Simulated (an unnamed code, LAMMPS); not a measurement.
# A ladder of settings on aqueous H3O+ and Cl-, 5.6 mol of acid per kg of water at 280 K (207 atoms), part 2 of 4

One fixed geometry of aqueous H3O+ and Cl-, 5.6 mol of acid per kg of water at 280 K (207 atoms) is solved on a ladder of settings. A setting counts as converged where the r.m.s. difference of forces stays under 1 % of the r.m.s. force.

unnamed code; Kohn-Sham DFT, PBE+D3(BJ), PAW (set soft_2), plane waves.

The cell: 65 O, 136 H and 6 Cl. The network of contacts between molecules at the start is that of the classical potential that made the cell. The density was typed from a rule of thumb and may lie off the real one at this temperature. Only the Γ point is sampled in the main run, in a cell whose shortest periodic width is 13 Å.

So far. Step 4 (Functional PBEsol+D3(BJ)): Forces differ from the reference by 102 meV/Å r.m.s., 17 % of their size; the pressure by -0.36 GPa and the gap by -0.057 eV.

### 5. Functional HSE06+D3(BJ)

HSE06 mixes in a quarter of exact exchange at short range, which counters self-interaction, at a higher cost. Besides, the parameters of the dispersion term change with the functional.

This step: Kohn-Sham DFT, HSE06+D3(BJ), PAW (set soft_2), plane waves (unnamed code).

The input, input.yaml:

```yaml
crystal:
  lattice:
    - [12.84448, 0.0, 0.0]
    - [0.0, 12.84448, 0.0]
    - [0.0, 0.0, 12.84448]
  atoms:
    [... the 207 atom lines of step 3 ...]
kpoints:
  mp_grid: { grid: [1, 1, 1] }
hamiltonian:
  xc: hse06
  dispersion: d3bj
scf:
  occupations: { method: fixed }
output:
  forces: true
  stress: true
  populations: true
  dos:
    method: { smearing: { sigma: 0.08 } }
    de: 0.1
    projected: { site_lists: { Cl: [Cl], H: [H], O: [O] } }
  eigenvalues: true
```

Launch:

```
$ dft run input.yaml --threads 8 --pin off --max-ram 15872MiB --backend cpu --events-out ev --progress --plain --runs-dir out
```

Numbers of over 12 decimals in the logs are rounded to 6 here.

What it wrote:

```text
Warning: output.stress: scf.convergence.dr2_threshold = 1e-7 eV (the SCF's general default) is looser than the 1.6e-9 eV advised for a printed stress (1e-10 eV for each atom of the cell: 207, of which 16 are counted). What an SCF threshold leaves in a stress goes as its square root, and in the free energy as the threshold itself, and one threshold admits the most on a small cell: [...]
Warning: output.stress: scf.exx.energy_threshold = 1e-6 eV is looser than the 1.6e-7 eV advised for a stress under a hybrid functional (1e-8 eV for each atom of the cell: 207, of which 16 are counted). Every SCF of the exchange loop can meet its threshold on dr2 while the loop round them stops early: [...]
[...]
davidson cushion auto → on  (no smearing: the cushion is to keep the highest requested band from converging to the state above it; pin scf.eigensolver.cushion to override)
Crystal: 207 atoms, lattice volume = 2119.091 Å³
Basis set: ecut = 420 eV, 41395 PW (Γ), exchange–correlation on 180×180×180 points (8 copies of the dense FFT grid, shifted against one another)
Bands: 491, of which v1, the nominal top of the filled ones, is band 284 counted from 1 (283 counted from 0)
Symmetry: 1 space group operations
[...]
k-points: 1
[...]
SCF iter   1: F=—  HF=-45556.965036 eV  |F-HF|=—  |Δ(HF+E_count)|=         —  Δρ=3.02e-3  dr2=2.82e-1  ethr=1.77e-3  ⟨swp⟩=10.0  Hψ=2770  notcnv=0
[...]
iter 5 solved again at ethr=2.74e-8 eV; its pass at ethr=3.14e-7 eV (dr2=1.56e-4 eV) is discarded
SCF iter   5: F=-45556.801807 eV  HF=-45556.801890 eV  |F-HF|=8.30e-5  |Δ(HF+E_count)|=   1.18e-3  Δρ=1.15e-4  dr2=1.54e-4  ethr=2.74e-8  ⟨swp⟩=2.0  Hψ=2452  notcnv=0
SCF 1 stopped early in 5 iterations: F = -45556.801807 eV  dr2 = 1.54e-4
[...]
Exchange kernel: α = 0.2500, screened, ω = 0.2079 Å⁻¹, Wigner–Seitz truncation, v(0) = 998.5963 eV·Å³, q-mesh 1×1×1, nearest image of the exchange supercell L = 12.84 Å, pair-density grid 64×64×64, without the augmentation charges, whose exchange is taken in its separable form (sized by the pseudopotential files, [...]
Frozen-core exchange: fock
SCF iter   1: F=—  HF=-45550.278336 eV  |F-HF|=—  |Δ(HF+E_count)|=         —  Δρ=5.47e-3  dr2=4.26e-1  ethr=2.71e-7  ⟨swp⟩=10.0  Hψ=3044  notcnv=0
[...]
SCF iter   5: F=—  HF=-45550.293232 eV  |F-HF|=—  |Δ(HF+E_count)|=   1.76e-3  Δρ=1.65e-4  dr2=4.69e-4  ethr=3.62e-8  ⟨swp⟩=6.0  Hψ=1691  notcnv=0
SCF iter   6: F=-45550.293079 eV  HF=-45550.293104 eV  |F-HF|=2.46e-5  |Δ(HF+E_count)|=   1.29e-4  Δρ=4.49e-5  dr2=4.95e-5  ethr=3.62e-8  ⟨swp⟩=4.0  Hψ=1540  notcnv=0
SCF 2 stopped early in 6 iterations: F = -45550.293079 eV  dr2 = 4.95e-5
  Residual-converged pass: ⟨swp⟩=3.0  Hψ=1134  notcnv=0  max |occ|·‖R‖ = 5.3e-6 eV (tolerance 6.7e-6 eV)  dr2=4.96e-5  dr2_onsite=9.63e-7  max |Δocc| = 0.0e0
[...]
hybrid outer 1: dexx = +1.732e-1 eV, tail = 2.65e-4 eV
[...]
Frozen-core exchange: fock
SCF iter   1: F=—  HF=-45550.291532 eV  |F-HF|=—  |Δ(HF+E_count)|=         —  Δρ=2.52e-5  dr2=6.91e-6  ethr=2.33e-7  ⟨swp⟩=7.0  Hψ=1223  notcnv=0
[...]
SCF iter   5: F=-45550.291536 eV  HF=-45550.291536 eV  |F-HF|=7.28e-10  |Δ(HF+E_count)|=   7.71e-9  Δρ=3.77e-7  dr2=4.28e-9  ethr=7.87e-12 (applied; sched 5.01e-12)  ⟨swp⟩=3.0  Hψ=1277  notcnv=0
SCF 3 converged in 5 iterations: F = -45550.291536 eV  dr2 = 4.28e-9
[...]
hybrid outer 2: dexx = +3.893e-6 eV, tail = 4.79e-8 eV, Δε = 1.89e-3 eV (about 2.71e-5 eV left of the loop's levels), ΔF = 3.52e-3 eV/Å (tail 2.44e-4)
the search or the solves at the SCF's close seem to have found levels that the self-consistency loop had missed (the run counts 1). By its estimate they hold under 1e-12 electrons; where the run keeps them, the occupations were computed again with them
hybrid SCF converged: 2 outer / 11 inner (+5 warm-up), last move |dexx| = 3.89e-6 eV, tail = 4.79e-8 eV
Stability not checked: this state was not tested for a lower state beside it, because the functional holds exact exchange (a hybrid, or Hartree-Fock), whose exchange loop this test does not read (fock_operator; see scf.lower_state_search)
Free energy (F): -45550.291536 eV
Frozen-core exchange: fock
[...]
Internal energy: -45550.291536 eV  (E = F + TS)
E sigma→0 (E₀):  -45550.291536 eV
Fermi energy:    -3.016446 eV
[...]
Σ components = -45550.291536   (vs F -45550.291536, Δ=0.00e0)
--- Forces (eV/Å), atoms counted from 1 ---
  atom   1  O      0.78012014    -1.08267649    -1.83290524
  atom   2  H     -0.30032690     0.58605747     0.42199025
  atom   3  H     -0.02210980     0.30223912     0.46981644
  atom   4  H     -0.51681397    -0.01075176     0.73227679
[...]
atom 207  Cl    -0.28384756     0.03111656    -0.20397266
  max |Σ_I F_I| component: 4.69e-4 eV/Å
--- Stress (GPa, compression-positive) ---
       -4.159966       0.213457      -0.116996
        0.213458      -3.875920       0.332448
       -0.116996       0.332447      -4.196643
  P = ⅓ Tr σ = -4.0775 GPa (-40.775 kbar)
--- Band table (eV) ---
[...]
--- Löwdin populations: 207 sites ---
  site symbol       q [e]
     0      O      6.4749
     1      H      0.5456
     2      H      0.5654
[...]
206     Cl      7.5437
  spilling = 0.010647 (of n_electrons = 568.000000)
```

It took 2.8 min on 8 threads of Intel Xeon 6975P-C (Granite Rapids), shared host; peak memory 7.7 GiB; 21 min of CPU time.

The program notes that the exchange threshold is loose for the stress and the SCF threshold is loose for the stress.

Forces differ from the reference by 351 meV/Å r.m.s., 59 % of their size; the pressure by -2.1 GPa and the gap by +1.8 eV. It took 2.8 min and 16 cycles; the reference's time can't be set against it, since the two runs asked for unlike analyses.

Numbers from this run:

* free energy: -45550.2915 eV
* free energy per atom: -220.0497 eV/atom
* SCF cycles: 16
* pressure: -4.078 GPa
* r.m.s. force component: 0.8188 eV/Å
* longest force: 3.261 eV/Å
* Fermi energy: -3.016 eV
* gap (highest filled to lowest empty level): 5.575 eV
* spilling of the projection: 0.01065

Length of the force by element and coordination:

| element | coordination | atoms | mean length of the force (eV/Å) | spread | least | most |
| --- | --- | --- | --- | --- | --- | --- |
| Cl | all | 6 | 0.438 | 0.119 | 0.280 | 0.592 |
| H | all | 136 | 1.45 | 0.403 | 0.329 | 3.26 |
| O | all | 65 | 1.19 | 0.444 | 0.520 | 2.92 |
| O | 2 | 59 | 1.11 | 0.323 | 0.520 | 1.87 |
| O | 3 | 6 | 1.99 | 0.644 | 0.858 | 2.92 |

Löwdin charges by element and coordination (they lack the spilled electrons, 0.029 e an atom on average):

| element | coordination | atoms | mean charge (e) | spread | least | most |
| --- | --- | --- | --- | --- | --- | --- |
| Cl | all | 6 | -0.561 | 0.0428 | -0.646 | -0.516 |
| H | all | 136 | 0.399 | 0.0217 | 0.356 | 0.458 |
| O | all | 65 | -0.691 | 0.07 | -0.759 | -0.472 |
| O | 2 | 59 | -0.712 | 0.0219 | -0.759 | -0.666 |
| O | 3 | 6 | -0.481 | 0.0079 | -0.491 | -0.472 |

States in the cell by windows of 1 eV, zero at the Fermi level; the larger projections on atomic orbitals stand beside the total:

| from (eV) | to (eV) | total | O p | H s | Cl p |
| --- | --- | --- | --- | --- | --- |
| -14 | -13 | 2.4 | 0.0 | 0.1 | 0.0 |
| -13 | -11 | 0.0 | 0.0 | 0.0 | 0.0 |
| -11 | -10 | 1.9 | 1.4 | 0.5 | 0.0 |
| -10 | -9 | 12.4 | 9.1 | 3.1 | 0.0 |
| -9 | -8 | 19.8 | 14.0 | 5.4 | 0.1 |
| -8 | -7 | 59.7 | 40.8 | 17.2 | 0.5 |
| -7 | -6 | 47.0 | 33.0 | 13.0 | 0.1 |
| -6 | -5 | 16.1 | 13.0 | 1.8 | 0.1 |
| -5 | -4 | 27.4 | 21.3 | 2.6 | 0.6 |
| -4 | -3 | 52.4 | 42.6 | 3.6 | 1.2 |
| -3 | -2 | 46.2 | 40.4 | 1.6 | 1.3 |
| -2 | -1 | 95.9 | 74.6 | 0.6 | 19.5 |
| -1 | 0 | 46.3 | 35.3 | 0.3 | 10.3 |
| 0 | 1 | 0.8 | 0.8 | 0.0 | 0.0 |
| 1 | 5 | 0.0 | 0.0 | 0.0 | 0.0 |

The curve was stored every 0.100 eV, coarse against its broadening of 0.08 eV, so these counts are rough.

With fixed occupations the program's Fermi level is the highest filled level; weight inside the gap is the broadening of levels at its edges.

Between -25 and -14 eV lie 140 more states.

The levels nearest the highest filled one (over half full), pooled over k-points and spins:

| level less the highest filled one (eV) | occupation |
| --- | --- |
| -0.325 | 2 |
| -0.280 | 2 |
| -0.275 | 2 |
| -0.148 | 2 |
| -0.133 | 2 |
| 0 | 2 |
| 5.58 | 0 |
| 6.71 | 0 |
| 6.87 | 0 |
| 6.92 | 0 |
| 7.00 | 0 |
| 7.14 | 0 |

### 6. Cutoff 200 eV

A lower cutoff means fewer plane waves; the question is what that does to the forces. It goes from 420 to 200 eV.

This step: Kohn-Sham DFT, PBE+D3(BJ), PAW (set soft_2), plane waves (unnamed code).

input.yaml, the sections that differ from step 5:

```yaml
hamiltonian:
  xc: pbe
  dispersion: d3bj
output:
  forces: true
  stress: true
  populations: true
  dos:
    method: { smearing: { sigma: 0.15 } }
    de: 0.1
    projected: { site_lists: { Cl: [Cl], H: [H], O: [O] } }
  eigenvalues: true
basis:
  ecutwfc: "200 eV"
# crystal, kpoints, scf: as in step 5
```

What it wrote:

```text
Warning: basis.ecutwfc = 200 eV is below the records' recommended 420 eV, and the density's cutoff is lower with it unless basis.ecutrho_ratio is high enough to keep the records' density cutoff: compare with a run at a higher cutoff
[...]
Crystal: 207 atoms, lattice volume = 2119.091 Å³
Basis set: ecut = 200 eV, 13613 PW (Γ), exchange–correlation on 120×120×120 points (8 copies of the dense FFT grid, shifted against one another)
Bands: 491, of which v1, the nominal top of the filled ones, is band 284 counted from 1 (283 counted from 0)
Symmetry: 1 space group operations
[...]
k-points: 1
[...]
SCF iter   1: F=—  HF=-45149.913418 eV  |F-HF|=—  |Δ(HF+E_count)|=         —  Δρ=1.07e-1  dr2=9.63e1  ethr=1.77e-3  ⟨swp⟩=4.0  Hψ=1757  notcnv=0  defer=200
[...]
SCF iter  10: F=-45117.132695 eV  HF=-45117.132695 eV  |F-HF|=5.83e-8  |Δ(HF+E_count)|=   4.72e-7  Δρ=2.22e-6  dr2=8.35e-8  ethr=1.76e-11  ⟨swp⟩=16.0  Hψ=3541  notcnv=0
SCF 1 converged in 10 iterations: F = -45117.132695 eV  dr2 = 8.35e-8
[...]
SCF converged after 10 iterations
Free energy (F): -45117.132695 eV
[...]
Internal energy: -45117.132695 eV  (E = F + TS)
E sigma→0 (E₀):  -45117.132695 eV
Fermi energy:    -1.494321 eV
[...]
--- Forces (eV/Å), atoms counted from 1 ---
  atom   1  O      1.16817422    -1.18929782    -1.79982013
  atom   2  H     -0.80201832     0.42584519     0.50593167
  atom   3  H      0.24352840     0.16872846     0.72249554
  atom   4  H     -0.47253975     0.37719992     0.66919024
  atom   5  O     -0.86156140    -1.72984158    -0.56594986
  atom   6  H     -0.07483151     0.22682666     0.31820095
  atom   7  H      0.81224059     0.92082048     0.09400142
  atom   8  H      0.28756522     0.44236833     0.20288723
  atom   9  O     -0.79568781     1.54820257     1.34079232
  atom  10  H     -0.52867983     0.23291845    -0.45800204
  atom  11  H      1.13162537    -1.37351674    -0.45498148
  atom  12  H      0.52207366    -0.42984350    -0.81108527
  atom  13  O      1.31949673     0.43943003     2.17254990
  atom  14  H      0.53971950    -0.48069518    -0.27138088
[...]
atom 206  Cl    -0.02976800    -0.18395255     0.15712736
  atom 207  Cl    -0.21233730     0.06412711    -0.18341113
  max |Σ_I F_I| component: 9.44e-4 eV/Å
--- Stress (GPa, compression-positive) ---
       -5.298072       0.218116      -0.102055
        0.218116      -4.986180       0.464489
       -0.102055       0.464489      -5.230793
  P = ⅓ Tr σ = -5.1717 GPa (-51.717 kbar)
--- Band table (eV) ---
[...]
--- Löwdin populations: 207 sites ---
  site symbol       q [e]
     0      O      6.5054
     1      H      0.5469
     2      H      0.5649
[...]
206     Cl      7.4943
  spilling = 0.009712 (of n_electrons = 568.000000)
```

Elapsed: 5.2 s, on 8 threads; peak memory 1.4 GiB; 35 s of CPU time.

The program notes that the cutoff lies under the one recommended for these potentials.

Forces differ from the reference by 575 meV/Å r.m.s., 97 % of their size, far over a tolerance of 1 %; the energy by +2131 meV/atom, the pressure by -3.2 GPa and the gap by -0.36 eV. The setting is coarser than the default on purpose.

### 7. Cutoff 600 eV

A higher cutoff tests whether the basis of the reference is converged. It goes from 420 to 600 eV.

input.yaml: that of step 6 with these lines changed.

```diff
@@ -19,3 +19,3 @@
   dos:
-    method: { smearing: { sigma: 0.15 } }
+    method: { smearing: { sigma: 0.1 } }
     de: 0.1
@@ -24,2 +24,2 @@
 basis:
-  ecutwfc: "200 eV"
+  ecutwfc: "600 eV"
```

What it wrote:

```text
[...]
Crystal: 207 atoms, lattice volume = 2119.091 Å³
Basis set: ecut = 600 eV, 70751 PW (Γ), exchange–correlation on 216×216×216 points (8 copies of the dense FFT grid, shifted against one another)
Bands: 491, of which v1, the nominal top of the filled ones, is band 284 counted from 1 (283 counted from 0)
Symmetry: 1 space group operations
[...]
k-points: 1
[...]
SCF iter   1: F=—  HF=-45559.448299 eV  |F-HF|=—  |Δ(HF+E_count)|=         —  Δρ=3.25e-3  dr2=2.84e-1  ethr=1.77e-3  ⟨swp⟩=5.0  Hψ=1762  notcnv=0  defer=205
[...]
SCF iter   8: F=—  HF=-45559.278273 eV  |F-HF|=—  |Δ(HF+E_count)|=   1.19e-6  Δρ=5.04e-6  dr2=4.14e-7  ethr=2.69e-10  ⟨swp⟩=3.0  Hψ=576  notcnv=0  defer=200
SCF iter   9: F=-45559.278273 eV  HF=-45559.278273 eV  |F-HF|=1.81e-9  |Δ(HF+E_count)|=   2.01e-8  Δρ=1.17e-6  dr2=2.48e-8  ethr=1.76e-11  ⟨swp⟩=15.0  Hψ=3766  notcnv=0
SCF 1 converged in 9 iterations: F = -45559.278273 eV  dr2 = 2.48e-8
[...]
SCF converged after 9 iterations
Free energy (F): -45559.278273 eV
[...]
Internal energy: -45559.278273 eV  (E = F + TS)
E sigma→0 (E₀):  -45559.278273 eV
Fermi energy:    -1.586992 eV
[...]
Σ components = -45559.278273   (vs F -45559.278273, Δ=0.00e0)
--- Forces (eV/Å), atoms counted from 1 ---
  atom   1  O      0.53227353    -0.72229637    -1.12102050
  atom   2  H      0.20074904     0.66749681     0.21585421
  atom   3  H     -0.28303750     0.40909675     0.02105157
  atom   4  H     -0.49185278    -0.55017129     0.70337066
[...]
atom 207  Cl    -0.28018962     0.02880064    -0.20449327
  max |Σ_I F_I| component: 4.05e-5 eV/Å
--- Stress (GPa, compression-positive) ---
       -2.075811       0.094213      -0.034825
        0.094213      -1.953761       0.306255
       -0.034825       0.306255      -2.183689
  P = ⅓ Tr σ = -2.0711 GPa (-20.711 kbar)
--- Band table (eV) ---
[...]
--- Löwdin populations: 207 sites ---
  site symbol       q [e]
     0      O      6.4630
     1      H      0.5612
     2      H      0.5814
[...]
206     Cl      7.5060
  spilling = 0.010647 (of n_electrons = 568.000000)
```

It took 18 s on 8 threads; peak memory 4.9 GiB.

Forces differ from the reference by 8.4 meV/Å r.m.s., 1.4 % of their size, over a tolerance of 1 %; the energy by -4.6 meV/atom and the pressure by -0.054 GPa. It took 18 s and 9 cycles; the reference's time can't be set against it, since the two runs asked for unlike analyses. This is the tighter run, so the reference isn't converged in this setting (nor is this run shown to be).

### 8. Functional RPBE+D3(BJ)

This functional strengthens the gradient correction of exchange, which tends to weaken binding against PBE. Besides, the parameters of the dispersion term change with the functional.

This step: Kohn-Sham DFT, RPBE+D3(BJ), PAW (set soft_2), plane waves (unnamed code).

input.yaml, the sections that differ from step 7:

```yaml
hamiltonian:
  xc: rpbe
  dispersion: d3bj
output:
  forces: true
  stress: true
  populations: true
  dos:
    method: { smearing: { sigma: 0.15 } }
    de: 0.1
    projected: { site_lists: { Cl: [Cl], H: [H], O: [O] } }
  eigenvalues: true
# crystal, kpoints, scf: as in step 7
# basis: removed
```

What it wrote:

```text
[...]
Crystal: 207 atoms, lattice volume = 2119.091 Å³
Basis set: ecut = 420 eV, 41395 PW (Γ), exchange–correlation on 180×180×180 points (8 copies of the dense FFT grid, shifted against one another)
Bands: 491, of which v1, the nominal top of the filled ones, is band 284 counted from 1 (283 counted from 0)
Symmetry: 1 space group operations
[...]
k-points: 1
[...]
SCF iter   1: F=—  HF=-45721.924208 eV  |F-HF|=—  |Δ(HF+E_count)|=         —  Δρ=4.80e-3  dr2=4.04e-1  ethr=1.77e-3  ⟨swp⟩=5.0  Hψ=1762  notcnv=0  defer=205
[...]
SCF iter   8: F=—  HF=-45721.658012 eV  |F-HF|=—  |Δ(HF+E_count)|=   5.23e-7  Δρ=5.19e-6  dr2=4.11e-7  ethr=2.35e-10  ⟨swp⟩=3.0  Hψ=576  notcnv=0  defer=200
SCF iter   9: F=-45721.658012 eV  HF=-45721.658012 eV  |F-HF|=1.15e-8  |Δ(HF+E_count)|=   6.42e-8  Δρ=1.14e-6  dr2=2.17e-8  ethr=1.76e-11  ⟨swp⟩=15.0  Hψ=3771  notcnv=0
SCF 1 converged in 9 iterations: F = -45721.658012 eV  dr2 = 2.17e-8
[...]
SCF converged after 9 iterations
Free energy (F): -45721.658012 eV
[...]
Internal energy: -45721.658012 eV  (E = F + TS)
E sigma→0 (E₀):  -45721.658012 eV
Fermi energy:    -1.463419 eV
[...]
Σ components = -45721.658012   (vs F -45721.658012, Δ=0.00e0)
--- Forces (eV/Å), atoms counted from 1 ---
  atom   1  O      0.56159074    -0.74368962    -1.16047506
  atom   2  H      0.11590088     0.63455303     0.23859072
  atom   3  H     -0.22642853     0.37332494     0.08163141
  atom   4  H     -0.48308853    -0.46220132     0.68987601
[...]
atom 207  Cl    -0.28968097     0.02206346    -0.19981417
  max |Σ_I F_I| component: 4.27e-5 eV/Å
--- Stress (GPa, compression-positive) ---
       -1.841516       0.106046      -0.032482
        0.106046      -1.701857       0.330132
       -0.032482       0.330133      -1.962527
  P = ⅓ Tr σ = -1.8353 GPa (-18.353 kbar)
--- Band table (eV) ---
[...]
--- Löwdin populations: 207 sites ---
  site symbol       q [e]
     0      O      6.4571
     1      H      0.5583
     2      H      0.5790
[...]
206     Cl      7.5182
  spilling = 0.010827 (of n_electrons = 568.000000)
```

The job ended after 12 s (8 threads; peak memory 3.1 GiB; 84 s of CPU time).

Forces differ from the reference by 55 meV/Å r.m.s., 9.3 % of their size; the pressure by +0.18 GPa and the gap by +0.19 eV.

[end of part 2 of 4]

[Logs are printed without paths, hosts, clocks, repeated set-up lines and the standing remarks that a program may print on its own settings, such as how far it seeks lower states.]

[Hosts, paths, dates, database ids (printed as entryN), source tags and the programs' standing remarks are cut or masked in the printed files.]
